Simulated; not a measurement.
# What other settings do to the phonons of CuF (model cell, started as wurtzite), part 2 of 2

Wanted: the effect of changed and faulty phonon settings on CuF (model cell, started as wurtzite).

DFT PBEsol, scalar-relativistic, plane waves, PAW.

So far. Step 2 (Zone-centre response): Before it was imposed, the acoustic sum rule was missed by 1.3e-4 eV/Å². Small misses are needed for a sound result but don't prove that mesh and cutoff are converged. The lowest optical mode is imaginary, 55.3i cm⁻¹, so the energy falls along it. Step 3 (Response at finite wavevector): Symmetry leaves 3 wavevectors to solve. The lowest mode among them, the acoustic zeros apart, lies at Γ and is imaginary, 55.3i cm⁻¹, so the energy falls along it.

The structure was built from a prototype and need not be the compound's stable phase.

## (4) Test: a typed displacement of 0.3 Å

The change under test: a typed displacement of 0.3 Å. A short step drowns in force noise and a long one picks up anharmonic terms. Against the base run the input also has finite displacements, to which this key belongs, in place of linear response, in the unit cell and a cap on SCF iterations.

Input file input.yaml:

```yaml
crystal:
  lattice:
    - [2.7533824351, -2.4657e-06, 0.0]
    - [-1.3766890822, 2.384500368, 0.0]
    - [0.0, 0.0, 6.7521585394]
  atoms:
    - { symbol: Cu, position: [0.3333333333, 0.6666666667, 0.047034047] }
    - { symbol: Cu, position: [0.6666666667, 0.3333333333, 0.547034047] }
    - { symbol: F, position: [0.3333333333, 0.6666666667, 0.327965953] }
    - { symbol: F, position: [0.6666666667, 0.3333333333, 0.827965953] }
kpoints:
  mp_grid: { grid: [15, 15, 6] }
hamiltonian:
  xc: pbesol
scf:
  occupations: { method: methfessel_paxton, width: 0.15 }
  max_iter: 60
output:
  eigenvalues: true
phonons:
  method: fd
  supercell: [1, 1, 1]
  amplitude: 0.3
```

Run with:

```
$ dft run input.yaml --threads 4 --pin off --max-ram 7168MiB --backend cpu --events-out ev --progress --plain --runs-dir out
```

Numbers of over 12 decimals in the logs are rounded to 6 here.

The program printed:

```text
Engine: dft, aarch64-unknown-linux-gnu
Pseudopotentials: kind: paw
Pseudopotential: Cu, paw, valence charge 19, recommended cutoff 420 eV (normal), Cu.paw
Pseudopotential: F, paw, valence charge 7, recommended cutoff 420 eV (normal), F.paw
Functional definition: PBEsol
  exchange = pbesol_x
  correlation = pbesol_c
Crystal: 4 atoms, lattice volume = 44.331 Å³
Basis set: ecut = 420 eV, 857 PW (Γ), exchange–correlation on 40×40×96 points (8 copies of the dense FFT grid, shifted against one another)
Bands: 32, of which v1, the nominal top of the filled ones, is band 26 counted from 1 (25 counted from 0)
Symmetry: 12 space group operations
k-points: 108 of 1350 (time reversal used)
Non-local potential: Cu, projectors of the file, l = 0: 3, l = 1: 2, l = 2: 3, l = 3: 1
Non-local potential: F, projectors of the file, l = 0: 2, l = 1: 2, l = 2: 1
PAW form: soft (Blöchl's): semilocal exchange-correlation on the pseudo side does not see the compensation charge
PAW frozen core: Cu, regenerated for the run's functional, and the local potential with it (the file was generated under x = pbe(κ = 0.804, μ = 0.219515), c = pbe(β = 0.066725))
PAW frozen core: F, regenerated for the run's functional, and the local potential with it (the file was generated under x = pbe(κ = 0.804, μ = 0.219515), c = pbe(β = 0.066725))
PAW one-centre angular grid: Cu, 590 points (default); XC on 64 Gauss nodes
PAW one-centre angular grid: F, 110 points (default); XC on 64 Gauss nodes
Initial density: superposition of atomic densities (neutral atoms: chi_scale 0, normalization atom), corrected by the library's trained network
Initial wavefunctions: pseudopotential atomic-orbital guess
Functional: x = pbesol(κ = 0.804, μ = 0.123457), c = pbesol(β = 0.046)
SCF iter   1: F=—  HF=-14776.290152 eV  |F-HF|=—  |Δ(HF+E_count)|=         —  Δρ=2.26e-2  dr2=1.44e-1  ethr=1.77e-3  ⟨swp⟩=5.0  Hψ=12143  notcnv=0
preconditioner: auto → LDOS  [metal: Δε(μ)=0.063 eV  Ē_g=13.262 eV  σ=0.150 eV  W_gap=0.34  n_scr=24 (ndim 8)  ℏωp=33.5 eV  f_vac=0.035  D(μ)=1.13/eV (n_scr^D=4)  β→1.0]
SCF iter   2: F=—  HF=-14776.439407 eV  |F-HF|=—  |Δ(HF+E_count)|=   1.49e-1  S|Δr|=    0.00e0  Δρ=5.23e-2  dr2=6.65e-1  ethr=2.77e-4  ⟨swp⟩=2.0  Hψ=7593  notcnv=0  defer=183  recentre
SCF iter   3: F=—  HF=-14776.250735 eV  |F-HF|=—  |Δ(HF+E_count)|=   1.89e-1  S|Δr|=    0.00e0  Δρ=4.77e-3  dr2=6.40e-3  ethr=2.77e-4  ⟨swp⟩=2.0  Hψ=6546  notcnv=0  defer=183
SCF iter   4: F=—  HF=-14776.248909 eV  |F-HF|=—  |Δ(HF+E_count)|=   1.83e-3  S|Δr|=    0.00e0  Δρ=1.16e-3  dr2=4.31e-4  ethr=1.23e-5  ⟨swp⟩=2.0  Hψ=5403  notcnv=0  defer=167
SCF iter   5: F=—  HF=-14776.248872 eV  |F-HF|=—  |Δ(HF+E_count)|=   3.71e-5  S|Δr|=    0.00e0  Δρ=2.00e-4  dr2=7.16e-6  ethr=8.29e-7  ⟨swp⟩=2.1  Hψ=4316  notcnv=0  defer=167
SCF iter   6: F=—  HF=-14776.248741 eV  |F-HF|=—  |Δ(HF+E_count)|=   1.31e-4  S|Δr|=    0.00e0  Δρ=2.01e-5  dr2=6.67e-8  ethr=1.38e-8  ⟨swp⟩=2.0  Hψ=5001  notcnv=0  defer=167
SCF iter   7: F=—  HF=-14776.248748 eV  |F-HF|=—  |Δ(HF+E_count)|=   6.80e-6  S|Δr|=    0.00e0  Δρ=4.68e-6  dr2=4.87e-9  ethr=1.28e-10  ⟨swp⟩=2.0  Hψ=5311  notcnv=0  defer=165
SCF iter   8: F=-14776.248748 eV  HF=-14776.248748 eV  |F-HF|=6.31e-10  |Δ(HF+E_count)|=   1.41e-9  S|Δr|=    0.00e0  Δρ=1.66e-6  dr2=7.57e-10  ethr=1.92e-12  ⟨swp⟩=8.1  Hψ=14612  notcnv=0
SCF 1 converged in 8 iterations: F = -14776.248748 eV  dr2 = 7.57e-10
[...]
Symmetry: 2 space group operations
k-points: 368 of 1350 (time reversal used)
[...]
SCF 2 converged in 13 iterations: F = -14776.033203 eV  dr2 = 8.80e-12
[...]
SCF 3 converged in 14 iterations: F = -14776.029652 eV  dr2 = 4.56e-12
[...]
SCF 4 converged in 14 iterations: F = -14776.074500 eV  dr2 = 3.98e-12
[...]
```

Wall time 48 s (4 threads of Arm Neoverse V2, shared host); peak memory 0.68 GiB.

The run was cut off at its time limit.

The program's message: “Warning: RAYON”

The fault put into the input: a displacement far too long.

## (5) Test: a typed displacement of 0.01 Å

The change under test: a typed displacement of 0.01 Å. A short step drowns in force noise and a long one picks up anharmonic terms. Against the base run the input also has finite displacements, to which this key belongs, in place of linear response, in the unit cell.

input.yaml, as its differences from that of step 4:

```diff
@@ -16,3 +16,2 @@
   occupations: { method: methfessel_paxton, width: 0.15 }
-  max_iter: 60
 output:
@@ -22,2 +21,2 @@
   supercell: [1, 1, 1]
-  amplitude: 0.3
+  amplitude: 0.01
```

The program printed:

```text
Engine: dft, aarch64-unknown-linux-gnu
Pseudopotentials: kind: paw
Pseudopotential: Cu, paw, valence charge 19, recommended cutoff 420 eV (normal), Cu.paw
Pseudopotential: F, paw, valence charge 7, recommended cutoff 420 eV (normal), F.paw
Functional definition: PBEsol
  exchange = pbesol_x
  correlation = pbesol_c
Crystal: 4 atoms, lattice volume = 44.331 Å³
Basis set: ecut = 420 eV, 857 PW (Γ), exchange–correlation on 40×40×96 points (8 copies of the dense FFT grid, shifted against one another)
Bands: 32, of which v1, the nominal top of the filled ones, is band 26 counted from 1 (25 counted from 0)
Symmetry: 12 space group operations
k-points: 108 of 1350 (time reversal used)
Non-local potential: Cu, projectors of the file, l = 0: 3, l = 1: 2, l = 2: 3, l = 3: 1
Non-local potential: F, projectors of the file, l = 0: 2, l = 1: 2, l = 2: 1
PAW form: soft (Blöchl's): semilocal exchange-correlation on the pseudo side does not see the compensation charge
PAW frozen core: Cu, regenerated for the run's functional, and the local potential with it (the file was generated under x = pbe(κ = 0.804, μ = 0.219515), c = pbe(β = 0.066725))
PAW frozen core: F, regenerated for the run's functional, and the local potential with it (the file was generated under x = pbe(κ = 0.804, μ = 0.219515), c = pbe(β = 0.066725))
PAW one-centre angular grid: Cu, 590 points (default); XC on 64 Gauss nodes
PAW one-centre angular grid: F, 110 points (default); XC on 64 Gauss nodes
Initial density: superposition of atomic densities (neutral atoms: chi_scale 0, normalization atom), corrected by the library's trained network
Initial wavefunctions: pseudopotential atomic-orbital guess
Functional: x = pbesol(κ = 0.804, μ = 0.123457), c = pbesol(β = 0.046)
SCF iter   1: F=—  HF=-14776.290152 eV  |F-HF|=—  |Δ(HF+E_count)|=         —  Δρ=2.26e-2  dr2=1.44e-1  ethr=1.77e-3  ⟨swp⟩=5.0  Hψ=12143  notcnv=0
preconditioner: auto → LDOS  [metal: Δε(μ)=0.063 eV  Ē_g=13.262 eV  σ=0.150 eV  W_gap=0.34  n_scr=24 (ndim 8)  ℏωp=33.5 eV  f_vac=0.035  D(μ)=1.13/eV (n_scr^D=4)  β→1.0]
SCF iter   2: F=—  HF=-14776.439407 eV  |F-HF|=—  |Δ(HF+E_count)|=   1.49e-1  S|Δr|=    0.00e0  Δρ=5.23e-2  dr2=6.65e-1  ethr=2.77e-4  ⟨swp⟩=2.0  Hψ=7593  notcnv=0  defer=183  recentre
SCF iter   3: F=—  HF=-14776.250735 eV  |F-HF|=—  |Δ(HF+E_count)|=   1.89e-1  S|Δr|=    0.00e0  Δρ=4.77e-3  dr2=6.40e-3  ethr=2.77e-4  ⟨swp⟩=2.0  Hψ=6546  notcnv=0  defer=183
SCF iter   4: F=—  HF=-14776.248909 eV  |F-HF|=—  |Δ(HF+E_count)|=   1.83e-3  S|Δr|=    0.00e0  Δρ=1.16e-3  dr2=4.31e-4  ethr=1.23e-5  ⟨swp⟩=2.0  Hψ=5403  notcnv=0  defer=167
SCF iter   5: F=—  HF=-14776.248872 eV  |F-HF|=—  |Δ(HF+E_count)|=   3.71e-5  S|Δr|=    0.00e0  Δρ=2.00e-4  dr2=7.16e-6  ethr=8.29e-7  ⟨swp⟩=2.1  Hψ=4316  notcnv=0  defer=167
SCF iter   6: F=—  HF=-14776.248741 eV  |F-HF|=—  |Δ(HF+E_count)|=   1.31e-4  S|Δr|=    0.00e0  Δρ=2.01e-5  dr2=6.67e-8  ethr=1.38e-8  ⟨swp⟩=2.0  Hψ=5001  notcnv=0  defer=167
SCF iter   7: F=—  HF=-14776.248748 eV  |F-HF|=—  |Δ(HF+E_count)|=   6.80e-6  S|Δr|=    0.00e0  Δρ=4.68e-6  dr2=4.87e-9  ethr=1.28e-10  ⟨swp⟩=2.0  Hψ=5311  notcnv=0  defer=165
SCF iter   8: F=-14776.248748 eV  HF=-14776.248748 eV  |F-HF|=6.31e-10  |Δ(HF+E_count)|=   1.41e-9  S|Δr|=    0.00e0  Δρ=1.66e-6  dr2=7.57e-10  ethr=1.92e-12  ⟨swp⟩=8.1  Hψ=14612  notcnv=0
SCF 1 converged in 8 iterations: F = -14776.248748 eV  dr2 = 7.57e-10
[...]
Symmetry: 2 space group operations
k-points: 368 of 1350 (time reversal used)
[...]
SCF 2 converged in 11 iterations: F = -14776.248525 eV  dr2 = 9.39e-12
[...]
```

It took 19 s on 4 threads; peak memory 0.67 GiB.

The run was cut off at the time limit after its SCF cycle had converged; no result of it is taken.

The program's message: “Warning: RAYON”

## (6) What came out

```yaml
highest_optical_mode_at_the_zone_centre_no_lo_to_term_base: 438 cm⁻¹
lowest_optical_zone_centre_mode_base: -55.3 cm⁻¹
```

**Reading.** With a typed displacement of 0.3 Å the run was stopped at its time limit after 48 s, which says nothing on the setting. With a typed displacement of 0.01 Å the run was stopped at its time limit after 19 s, which says nothing on the setting. The base run itself has imaginary modes: it ran to its end, but the structure is not a minimum. The q mesh is too sparse to interpolate, so only the solved wavevectors are given. Where the field response was not run the interpolation lacks the dipole term, so the LO-TO splitting is missing from branches, density of states and sums. A phonon run warned that its eigensolver left some bands unconverged in a pass. The starting cell was built on a prototype and not taken from a measurement, so the phase need not exist. These are harmonic frequencies at zero temperature: anharmonic shifts, linewidths and thermal expansion are left out.

[Logs are printed without paths, hosts, clocks, repeated set-up lines and the standing remarks that a program may print on its own settings, such as how far it seeks lower states.]

[Hosts, paths, dates, database ids (printed as entryN), source tags and the programs' standing remarks are cut or masked in the printed files.]
